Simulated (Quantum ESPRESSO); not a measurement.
# 1T-PtSSe, 1 layer: a series in the field along the normal, part 3 of 4

Aim: how the results for 1T-PtSSe, 1 layer change with the field along the normal.

Quantum ESPRESSO 7.5; plane-wave DFT, PBE, PseudoDojo fully relativistic norm-conserving pseudopotentials.

So far. Step 2 (Variable-cell relaxation of the reference):  The last row is no step: it is a fresh SCF in the final cell with a new plane-wave basis, +0 meV from the row before.

## Step 5: Band structure, 0 V/Å

Bands along a path place the edges.

m0.bands.in

```
&control
  prefix = 'm0.bands'
  outdir = './out'
  pseudo_dir = './pseudo'
  calculation = 'bands'
  tefield = .true.
  dipfield = .true.
/
&system
  ibrav = 0
  nat = 3
  ntyp = 3
  ecutwfc = 78
  ecutrho = 312
  occupations = 'smearing'
  smearing = 'fd'
  degauss = 0.002
  edir = 3
  emaxpos = 0.97
  eopreg = 0.04
  eamp = 0.0
  noncolin = .true.
  lspinorb = .true.
  nbnd = 46
/
&electrons
  conv_thr = 1e-07
  mixing_beta = 0.4
  electron_maxstep = 120
  mixing_mode = 'local-TF'
/
ATOMIC_SPECIES
  Se  78.9710  Se.dojo-fr-pbe-0.4-standard.upf
  Pt  195.0840  Pt.dojo-fr-pbe-0.4-standard.upf
  S   32.0600  S.dojo-fr-pbe-0.4-standard.upf
CELL_PARAMETERS angstrom
  3.62152478900000 0.00000000000000 0.00000000000000
  -1.81076239500000 3.13633246800000 0.00000000000000
  0.00000000000000 0.00000000000000 19.12240764700000
ATOMIC_POSITIONS crystal
  Se  0.666666666700 0.333333333300 0.434561167000
  Pt  0.000000000000 0.000000000000 0.505260447200
  S   0.333333333300 0.666666666700 0.568899914800
K_POINTS crystal_b
4
  0.0000000000 0.0000000000 0.0000000000 10
  0.5000000000 0.0000000000 0.0000000000 10
  0.3333333333 0.3333333333 0.0000000000 10
  0.0000000000 0.0000000000 0.0000000000 1
```

The run is started by

```
$ cp -r out/m0.scf.save out/m0.bands.save
$ cp out/m0.scf.xml out/m0.bands.xml
$ OMP_NUM_THREADS=1 mpirun -n 4 pw.x -nk 4 -in m0.bands.in > m0.bands.out
```

Output:

```text
[banner, memory and clock lines left out]
Program PWSCF v.7.5 starts

          URL

     Presently no symmetry can be used with electric field

     Atomic positions and unit cell read from directory:
     ./out/m0.bands.save/

     G-vector sticks info

     bravais-lattice index     =            0
     lattice parameter (alat)  =       6.8437  a.u.
     unit-cell volume          =    1465.7258 (a.u.)^3
     number of atoms/cell      =            3
     number of atomic types    =            3
     number of electrons       =        40.00
     number of Kohn-Sham states=           46
     kinetic-energy cutoff     =      78.0000  Ry
     charge density cutoff     =     312.0000  Ry
     Exchange-correlation= PBE
                           (   1   4   3   4   0   0   0)
     Non magnetic calculation with spin-orbit

     celldm(1)=   6.843690  celldm(2)=   0.000000  celldm(3)=   0.000000
     celldm(4)=   0.000000  celldm(5)=   0.000000  celldm(6)=   0.000000

     crystal axes: (cart. coord. in units of alat)
               a(1) = (   1.000000   0.000000   0.000000 )
               a(2) = (  -0.500000   0.866025   0.000000 )
               a(3) = (   0.000000   0.000000   5.280209 )

     reciprocal axes: (cart. coord. in units 2 pi/alat)
               b(1) = (  1.000000  0.577350 -0.000000 )
               b(2) = (  0.000000  1.154701  0.000000 )
               b(3) = (  0.000000 -0.000000  0.189386 )

     PseudoPot. # 1 for Se read from file:
     ./pseudo/Se.dojo-fr-pbe-0.4-standard.upf
     Pseudo is Norm-conserving + core correction, Zval = 16.0
     Generated using ONCVPSP code by D. R. Hamann
     Using radial grid of 1214 points, 10 beta functions with:
                l(1) =   0
                l(2) =   0
                l(3) =   1
                l(4) =   1
                l(5) =   1
                l(6) =   1
                l(7) =   2
                l(8) =   2
                l(9) =   2
               l(10) =   2

     PseudoPot. # 2 for Pt read from file:
     ./pseudo/Pt.dojo-fr-pbe-0.4-standard.upf
     Pseudo is Norm-conserving + core correction, Zval = 18.0
     Generated using ONCVPSP code by D. R. Hamann
     Using radial grid of 1374 points, 14 beta functions with:
                l(1) =   0
                l(2) =   0
                l(3) =   1
                l(4) =   1
                l(5) =   1
                l(6) =   1
                l(7) =   2
                l(8) =   2
                l(9) =   2
               l(10) =   2
               l(11) =   3
               l(12) =   3
               l(13) =   3
               l(14) =   3

     PseudoPot. # 3 for S  read from file:
     ./pseudo/S.dojo-fr-pbe-0.4-standard.upf
     Pseudo is Norm-conserving + core correction, Zval =  6.0
     Generated using ONCVPSP code by D. R. Hamann
     Using radial grid of 1146 points, 10 beta functions with:
                l(1) =   0
                l(2) =   0
                l(3) =   1
                l(4) =   1
                l(5) =   1
                l(6) =   1
                l(7) =   2
                l(8) =   2
                l(9) =   2
               l(10) =   2

     atomic species   valence    mass     pseudopotential
     Se               16.00    78.97100     Se( 1.00)
     Pt               18.00   195.08400     Pt( 1.00)
     S                 6.00    32.06000     S ( 1.00)

     No symmetry found

   Cartesian axes

     site n.     atom                  positions (alat units)
         1        Se     tau(   1) = (   0.5000000   0.2886751   2.2945738  )
         2        Pt     tau(   2) = (   0.0000000   0.0000000   2.6678807  )
         3        S      tau(   3) = (  -0.0000000   0.5773503   3.0039104  )

     number of k points=    31  Fermi-Dirac smearing, width (Ry)=  0.0020
                       cart. coord. in units 2pi/alat
        k(    1) = (   0.0000000   0.0000000   0.0000000), wk =   0.0322581
        k(    2) = (   0.0500000   0.0288675   0.0000000), wk =   0.0322581
        k(    3) = (   0.1000000   0.0577350   0.0000000), wk =   0.0322581
        k(    4) = (   0.1500000   0.0866025   0.0000000), wk =   0.0322581
        k(    5) = (   0.2000000   0.1154701   0.0000000), wk =   0.0322581
        k(    6) = (   0.2500000   0.1443376   0.0000000), wk =   0.0322581
        k(    7) = (   0.3000000   0.1732051   0.0000000), wk =   0.0322581
        k(    8) = (   0.3500000   0.2020726   0.0000000), wk =   0.0322581
        k(    9) = (   0.4000000   0.2309401   0.0000000), wk =   0.0322581
        k(   10) = (   0.4500000   0.2598076   0.0000000), wk =   0.0322581
        k(   11) = (   0.5000000   0.2886751   0.0000000), wk =   0.0322581
        k(   12) = (   0.4833333   0.3175426   0.0000000), wk =   0.0322581
        k(   13) = (   0.4666667   0.3464102   0.0000000), wk =   0.0322581
        k(   14) = (   0.4500000   0.3752777   0.0000000), wk =   0.0322581
        k(   15) = (   0.4333333   0.4041452   0.0000000), wk =   0.0322581
        k(   16) = (   0.4166667   0.4330127   0.0000000), wk =   0.0322581
        k(   17) = (   0.4000000   0.4618802   0.0000000), wk =   0.0322581
        k(   18) = (   0.3833333   0.4907477   0.0000000), wk =   0.0322581
        k(   19) = (   0.3666667   0.5196152   0.0000000), wk =   0.0322581
        k(   20) = (   0.3500000   0.5484828   0.0000000), wk =   0.0322581
        k(   21) = (   0.3333333   0.5773503   0.0000000), wk =   0.0322581
        k(   22) = (   0.3000000   0.5196152   0.0000000), wk =   0.0322581
        k(   23) = (   0.2666667   0.4618802   0.0000000), wk =   0.0322581
        k(   24) = (   0.2333333   0.4041452   0.0000000), wk =   0.0322581
        k(   25) = (   0.2000000   0.3464102   0.0000000), wk =   0.0322581
        k(   26) = (   0.1666667   0.2886751   0.0000000), wk =   0.0322581
        k(   27) = (   0.1333333   0.2309401   0.0000000), wk =   0.0322581
        k(   28) = (   0.1000000   0.1732051   0.0000000), wk =   0.0322581
        k(   29) = (   0.0666667   0.1154701   0.0000000), wk =   0.0322581
        k(   30) = (   0.0333333   0.0577350   0.0000000), wk =   0.0322581
        k(   31) = (   0.0000000   0.0000000   0.0000000), wk =   0.0322581

     Dense  grid:   136409 G-vectors     FFT dimensions: (  40,  40, 216)

     The potential is recalculated from file :
     ./out/m0.bands.save/charge-density

     Adding external electric field

     Computed dipole along edir(3) :
        Dipole               -0.0858 Ry au,         -0.2181 Debye
        Dipole field         -0.0007 Ry au,

        Potential amp.        0.0510 Ry
        Total length         34.6907 bohr

     Starting wfcs are   46 randomized atomic wfcs

     Band Structure Calculation
[...]
-3.8739  -3.6585  -3.5333  -3.3467  -2.6581  -2.6181  -2.2116  -2.1256
     0.8523   0.9524   1.1841   1.3034   4.2187   4.2480

          k = 0.4167 0.4330 0.0000 ( 17034 PWs)   bands (ev):

   -99.7296 -99.7296 -65.0056 -65.0056 -50.0773 -50.0719 -50.0247 -50.0218
   -49.2578 -49.2535 -49.2069 -49.2042 -48.3740 -48.3732 -48.3321 -48.3307
   -48.3105 -48.3095 -13.8681 -13.8273 -13.4796 -13.4339  -7.3603  -7.3412
    -6.4671  -6.4190  -5.5508  -5.4968  -5.1610  -4.9628  -4.8485  -4.6315
    -3.9296  -3.6567  -3.5972  -3.3714  -2.5879  -2.5333  -2.1153  -2.0182
     0.6665   0.7695   1.1211   1.2408   4.4415   4.4757

          k = 0.4000 0.4619 0.0000 ( 17024 PWs)   bands (ev):

   -99.7296 -99.7296 -65.0057 -65.0056 -50.0779 -50.0717 -50.0250 -50.0218
   -49.2581 -49.2533 -49.2070 -49.2040 -48.3740 -48.3731 -48.3322 -48.3307
   -48.3105 -48.3094 -13.8450 -13.7964 -13.4762 -13.4220  -7.2429  -7.2183
    -6.4926  -6.4450  -5.6700  -5.6486  -5.2288  -4.9797  -4.9143  -4.6383
    -3.9693  -3.7149  -3.5935  -3.4043  -2.5232  -2.4531  -2.0549  -1.9445
     0.5163   0.6224   1.0498   1.1711   4.6573   4.6931

          k = 0.3833 0.4907 0.0000 ( 17020 PWs)   bands (ev):

   -99.7296 -99.7296 -65.0057 -65.0056 -50.0784 -50.0716 -50.0252 -50.0217
   -49.2584 -49.2531 -49.2072 -49.2038 -48.3740 -48.3731 -48.3323 -48.3306
   -48.3106 -48.3093 -13.8241 -13.7689 -13.4703 -13.4090  -7.1107  -7.0788
    -6.5125  -6.4679  -5.8929  -5.8422  -5.2625  -4.9985  -4.8792  -4.6042
    -4.0006  -3.7951  -3.5695  -3.4423  -2.4657  -2.3811  -2.0290  -1.9039
     0.4172   0.5196   0.9763   1.0969   4.8372   4.8718

          k = 0.3667 0.5196 0.0000 ( 17024 PWs)   bands (ev):

   -99.7296 -99.7296 -65.0057 -65.0057 -50.0788 -50.0715 -50.0254 -50.0218
   -49.2586 -49.2529 -49.2072 -49.2037 -48.3741 -48.3731 -48.3324 -48.3306
   -48.3106 -48.3092 -13.8075 -13.7476 -13.4627 -13.3964  -6.9689  -6.9273
    -6.5297  -6.4901  -6.1291  -6.0517  -5.2613  -4.9974  -4.8275  -4.5642
    -4.0267  -3.8728  -3.5509  -3.4823  -2.4165  -2.3137  -2.0364  -1.8915
     0.3727   0.4579   0.9103   1.0254   4.9598   4.9919

          k = 0.3500 0.5485 0.0000 ( 17022 PWs)   bands (ev):

   -99.7296 -99.7296 -65.0058 -65.0057 -50.0790 -50.0715 -50.0255 -50.0218
   -49.2587 -49.2529 -49.2073 -49.2037 -48.3740 -48.3730 -48.3325 -48.3306
   -48.3106 -48.3092 -13.7967 -13.7343 -13.4558 -13.3868  -6.8280  -6.7754
    -6.5645  -6.5100  -6.3433  -6.2065  -5.2509  -4.9903  -4.7815  -4.5335
    -4.0465  -3.9344  -3.5416  -3.5170  -2.3786  -2.2453  -2.0742  -1.8979
     0.3734   0.4236   0.8638   0.9693   5.0219   5.0518

          k = 0.3333 0.5774 0.0000 ( 17046 PWs)   bands (ev):

   -99.7296 -99.7296 -65.0058 -65.0057 -50.0791 -50.0715 -50.0256 -50.0218
   -49.2587 -49.2528 -49.2073 -49.2037 -48.3741 -48.3730 -48.3325 -48.3306
   -48.3106 -48.3092 -13.7928 -13.7297 -13.4528 -13.3830  -6.7281  -6.7047
    -6.5952  -6.5313  -6.4561  -6.2576  -5.2453  -4.9863  -4.7618  -4.5217
    -4.0548  -3.9599  -3.5391  -3.5331  -2.3620  -2.1929  -2.1176  -1.9056
     0.3976   0.3977   0.8469   0.9467   5.0380   5.0672

          k = 0.3000 0.5196 0.0000 ( 17022 PWs)   bands (ev):

   -99.7296 -99.7296 -65.0057 -65.0057 -50.0787 -50.0715 -50.0254 -50.0217
   -49.2586 -49.2529 -49.2073 -49.2037 -48.3741 -48.3730 -48.3324 -48.3306
   -48.3106 -48.3092 -13.8124 -13.7518 -13.4674 -13.4005  -6.9040  -6.8643
    -6.5098  -6.4849  -6.2145  -6.1251  -5.2788  -5.0181  -4.8373  -4.5758
    -4.0049  -3.8412  -3.5237  -3.4515  -2.4548  -2.3744  -1.9603  -1.8367
     0.3389   0.4180   0.9191   1.0250   5.0101   5.0402

          k = 0.2667 0.4619 0.0000 ( 17040 PWs)   bands (ev):

   -99.7296 -99.7296 -65.0056 -65.0055 -50.0776 -50.0712 -50.0251 -50.0214
   -49.2582 -49.2532 -49.2072 -49.2039 -48.3742 -48.3731 -48.3322 -48.3306
   -48.3106 -48.3094 -13.8907 -13.8399 -13.4979 -13.4419  -6.9675  -6.9441
    -6.4696  -6.4421  -5.9578  -5.9149  -5.3764  -5.1277  -4.9521  -4.6989
    -3.8385  -3.5716  -3.4158  -3.2136  -2.6716  -2.5918  -1.7553  -1.6565
     0.2969   0.3888   1.0536   1.1367   4.9863   5.0151

          k = 0.2333 0.4041 0.0000 ( 17034 PWs)   bands (ev):

   -99.7296 -99.7296 -65.0054 -65.0053 -50.0758 -50.0707 -50.0246 -50.0208
   -49.2575 -49.2535 -49.2072 -49.2040 -48.3744 -48.3730 -48.3319 -48.3306
   -48.3106 -48.3096 -14.0570 -14.0207 -13.5119 -13.4722  -6.8758  -6.8626
    -6.4576  -6.4457  -5.8529  -5.8027  -5.4816  -5.2014  -5.0422  -4.7863
    -3.6289  -3.4748  -3.0673  -2.9528  -2.7504  -2.5909  -1.5681  -1.4559
     0.3012   0.3848   1.0850   1.1281   5.0078   5.0366

          k = 0.2000 0.3464 0.0000 ( 17064 PWs)   bands (ev):

   -99.7297 -99.7297 -65.0051 -65.0050 -50.0734 -50.0697 -50.0240 -50.0200
   -49.2568 -49.2538 -49.2073 -49.2042 -48.3746 -48.3731 -48.3316 -48.3306
   -48.3107 -48.3100 -14.3005 -14.2742 -13.5038 -13.4756  -6.7475  -6.7141
    -6.4838  -6.4509  -5.8663  -5.7909  -5.5061  -5.3034  -4.9970  -4.8050
    -3.5615  -3.5243  -2.7568  -2.6328  -2.4385  -2.2442  -1.4328  -1.2886
     0.3711   0.4469   0.9449   0.9647   5.0662   5.1091

          k = 0.1667 0.2887 0.0000 ( 17077 PWs)   bands (ev):

   -99.7297 -99.7297 -65.0047 -65.0046 -50.0708 -50.0683 -50.0232 -50.0191
   -49.2560 -49.2540 -49.2075 -49.2044 -48.3748 -48.3732 -48.3312 -48.3305
   -48.3108 -48.3103 -14.5786 -14.5583 -13.4827 -13.4611  -6.7509  -6.7067
    -6.4720  -6.4241  -5.8844  -5.8457  -5.3856  -5.3304  -4.8625  -4.7582
    -3.5628  -3.5370  -2.3853  -2.2268  -2.0299  -1.8298  -1.3727  -1.1830
     0.5298   0.5673   0.7091   0.7710   4.9467   4.9814

          k = 0.1333 0.2309 0.0000 ( 17049 PWs)   bands (ev):

   -99.7298 -99.7298 -65.0043 -65.0042 -50.0680 -50.0666 -50.0223 -50.0183
   -49.2552 -49.2541 -49.2076 -49.2046 -48.3750 -48.3733 -48.3307 -48.3304
   -48.3109 -48.3106 -14.8509 -14.8350 -13.4565 -13.4393  -6.8205  -6.7869
    -6.5238  -6.4471  -6.0114  -5.9884  -5.0908  -5.0794  -4.6957  -4.6291
    -3.4814  -3.4371  -2.0694  -1.8478  -1.7422  -1.4836  -1.3840  -1.1509
     0.4747   0.5668   0.8342   0.9362   4.5637   4.5743

          k = 0.1000 0.1732 0.0000 ( 17091 PWs)   bands (ev):

   -99.7298 -99.7298 -65.0039 -65.0039 -50.0655 -50.0649 -50.0214 -50.0177
   -49.2545 -49.2540 -49.2076 -49.2050 -48.3750 -48.3736 -48.3304 -48.3302
   -48.3111 -48.3110 -15.0879 -15.0761 -13.4306 -13.4174  -6.8792  -6.8567
    -6.6144  -6.5236  -6.2162  -6.1408  -4.7691  -4.7422  -4.5050  -4.4523
    -3.2665  -3.2032  -1.9408  -1.7067  -1.6046  -1.4110  -1.2737  -1.1676
     0.5847   0.6842   1.1816   1.2671   4.1798   4.1837

          k = 0.0667 0.1155 0.0000 ( 17137 PWs)   bands (ev):

   -99.7299 -99.7299 -65.0036 -65.0036 -50.0636 -50.0634 -50.0203 -50.0176
   -49.2541 -49.2539 -49.2075 -49.2055 -48.3750 -48.3739 -48.3301 -48.3301
   -48.3113 -48.3112 -15.2693 -15.2615 -13.4092 -13.4001  -6.9146  -6.9039
    -6.6955  -6.6078  -6.3736  -6.2797  -4.5225  -4.5076  -4.3208  -4.2931
    -2.9330  -2.8530  -1.9906  -1.8213  -1.5360  -1.4463  -1.2270  -1.1991
     1.0049   1.0750   1.5056   1.5675   3.8373   3.8407

          k = 0.0333 0.0577 0.0000 ( 17151 PWs)   bands (ev):

   -99.7299 -99.7299 -65.0034 -65.0034 -50.0624 -50.0623 -50.0193 -50.0178
   -49.2538 -49.2538 -49.2071 -49.2061 -48.3748 -48.3742 -48.3299 -48.3299
   -48.3114 -48.3114 -15.3823 -15.3783 -13.3945 -13.3898  -6.9339  -6.9320
    -6.7408  -6.6850  -6.4433  -6.3797  -4.3850  -4.3821  -4.1899  -4.1853
    -2.6259  -2.5351  -2.0472  -1.9026  -1.5582  -1.5047  -1.2572  -1.2520
     1.5061   1.5358   1.7359   1.7638   3.5754   3.5806

          k = 0.0000 0.0000 0.0000 ( 17153 PWs)   bands (ev):

   -99.7299 -99.7299 -65.0033 -65.0033 -50.0620 -50.0620 -50.0184 -50.0184
   -49.2538 -49.2538 -49.2067 -49.2067 -48.3746 -48.3746 -48.3299 -48.3299
   -48.3114 -48.3114 -15.4194 -15.4194 -13.3879 -13.3879  -6.9414  -6.9414
    -6.7362  -6.7362  -6.4367  -6.4367  -4.3436  -4.3436  -4.1433  -4.1433
    -2.4827  -2.4827  -1.9487  -1.9487  -1.5704  -1.5704  -1.2813  -1.2813
     1.7226   1.7226   1.8586   1.8586   3.4762   3.4762

     XML data file, pseudopotentials, collected wavefunctions

                                        0.00s GPU  (     375 calls)
```

It took 3.3 min on 4 MPI ranks of Arm Neoverse V1, shared host; peak memory 1.1 GiB; 13 min of CPU time.

Read from the output:

* valence top, on the run's zero: -1.151 eV
* conduction bottom, on the run's zero: 0.2396 eV
* gap by band count: 1.390 eV

Band numbers count within the set of bands kept for display. The electronic bands at the labelled points (eV, zero at the highest filled level of the SCF mesh; v1 is the highest filled band, c1 the lowest empty one):

| point | v4 | v3 | v2 | v1 | c1 | c2 | c3 | c4 |
| --- | --- | --- | --- | --- | --- | --- | --- | --- |
| Γ | -0.39 | -0.39 | -0.10 | -0.10 | 2.91 | 2.91 | 3.04 | 3.04 |
| halfway | -0.60 | -0.42 | -0.25 | -0.15 | 1.42 | 1.49 | 2.53 | 2.55 |
| M | -1.74 | -1.74 | -1.46 | -1.46 | 2.48 | 2.48 | 2.73 | 2.73 |
| halfway | -1.40 | -1.35 | -0.93 | -0.84 | 1.85 | 1.95 | 2.30 | 2.42 |
| K | -1.18 | -1.01 | -0.93 | -0.72 | 1.58 | 1.58 | 2.03 | 2.13 |
| halfway | -0.85 | -0.65 | -0.19 | 0.00 | 1.71 | 1.75 | 1.89 | 1.95 |
| Γ | -0.39 | -0.39 | -0.10 | -0.10 | 2.91 | 2.91 | 3.04 | 3.04 |

Along this path the valence top lies between K and Γ and the conduction bottom between Γ and M.

## Step 6: Self-consistent run, 0.1 V/Å

m1.scf.in

```
&control
  prefix = 'm1.scf'
  outdir = './out'
  pseudo_dir = './pseudo'
  calculation = 'scf'
  tprnfor = .true.
  tefield = .true.
  dipfield = .true.
/
&system
  ibrav = 0
  nat = 3
  ntyp = 3
  ecutwfc = 78
  ecutrho = 312
  occupations = 'smearing'
  smearing = 'fd'
  degauss = 0.002
  edir = 3
  emaxpos = 0.97
  eopreg = 0.04
  eamp = 0.00194469
  noncolin = .true.
  lspinorb = .true.
  nbnd = 46
/
&electrons
  conv_thr = 1e-09
  mixing_beta = 0.4
  electron_maxstep = 120
  mixing_mode = 'plain'
  startingpot = 'file'
/
ATOMIC_SPECIES
  Se  78.9710  Se.dojo-fr-pbe-0.4-standard.upf
  Pt  195.0840  Pt.dojo-fr-pbe-0.4-standard.upf
  S   32.0600  S.dojo-fr-pbe-0.4-standard.upf
CELL_PARAMETERS angstrom
  3.62152478900000 0.00000000000000 0.00000000000000
  -1.81076239500000 3.13633246800000 0.00000000000000
  0.00000000000000 0.00000000000000 19.12240764700000
ATOMIC_POSITIONS crystal
  Se  0.666666666700 0.333333333300 0.434561167000
  Pt  0.000000000000 0.000000000000 0.505260447200
  S   0.333333333300 0.666666666700 0.568899914800
K_POINTS automatic
  6 6 1 0 0 0
```

The run is started by

```
$ cp -r out/m0.scf.save out/m1.scf.save
$ OMP_NUM_THREADS=1 mpirun -n 4 pw.x -nk 2 -in m1.scf.in > m1.scf.out
```

Output:

```text
[banner, memory and clock lines left out]
Program PWSCF v.7.5 starts
[...]
number of electrons       =        40.00
     number of Kohn-Sham states=           46
     kinetic-energy cutoff     =      78.0000  Ry
     charge density cutoff     =     312.0000  Ry
[...]
number of k points=    20  Fermi-Dirac smearing, width (Ry)=  0.0020
[...]
Dense  grid:   136409 G-vectors     FFT dimensions: (  40,  40, 216)
     The initial density is read from file :
[...]
Starting wfcs are   46 randomized atomic wfcs
[...]
estimated scf accuracy    <       0.01096685 Ry
[...]
estimated scf accuracy    <       0.14724984 Ry
[...]
estimated scf accuracy    <       0.00011196 Ry
[...]
estimated scf accuracy    <       0.00000575 Ry
[...]
estimated scf accuracy    <       0.00000080 Ry
[...]
estimated scf accuracy    <       0.00000004 Ry
[...]
estimated scf accuracy    <       0.00000001 Ry
[...]
estimated scf accuracy    <          4.6E-09 Ry
[...]
Computed dipole along edir(3) :
        Dipole               -0.0300 Ry au,         -0.0764 Debye
        Dipole field         -0.0003 Ry au,
        E field amplitude [Ha a.u.]:  1.9447E-03
        Potential amp.        0.1528 Ry
        Total length         34.6907 bohr
[...]
the Fermi energy is    -0.4193 ev
!    total energy              =    -526.20901031 Ry
     estimated scf accuracy    <          3.9E-10 Ry
     smearing contrib. (-TS)   =      -0.00000000 Ry
     internal energy E=F+TS    =    -526.20901031 Ry
[...]
one-electron contribution =   -2201.65841617 Ry
     hartree contribution      =    1095.61353503 Ry
     xc contribution           =    -102.38032728 Ry
     ewald contribution        =     682.21607351 Ry
     electric field correction =       0.00012459 Ry
     convergence has been achieved in   9 iterations
[...]
Total force =     0.006404     Total SCF correction =     0.000190
[...]
```

Wall time 3.2 min (4 MPI ranks); peak memory 1.3 GiB; 13 min of CPU time.

Numbers from this step:

* free energy: -7159.4383 eV
* Fermi energy: -0.4193 eV
* dipole along the normal: -0.01591 e·Å
* valence top, on the run's zero: -1.167 eV
* conduction bottom, on the run's zero: 0.4041 eV
* gap by band count: 1.572 eV

(Part 3 of 4 ends here.)

[Logs are printed without paths, hosts, clocks, repeated set-up lines and the standing remarks that a program may print on its own settings, such as how far it seeks lower states.]

[Hosts, paths, dates, database ids (printed as entryN), source tags and the programs' standing remarks are cut or masked in the printed files.]

[Maps of the electrostatic potential energy from the unnamed code leave out the sawtooth potential of an applied field or a dipole correction, so their vacuum need not be flat; planar profiles and work functions include it.]
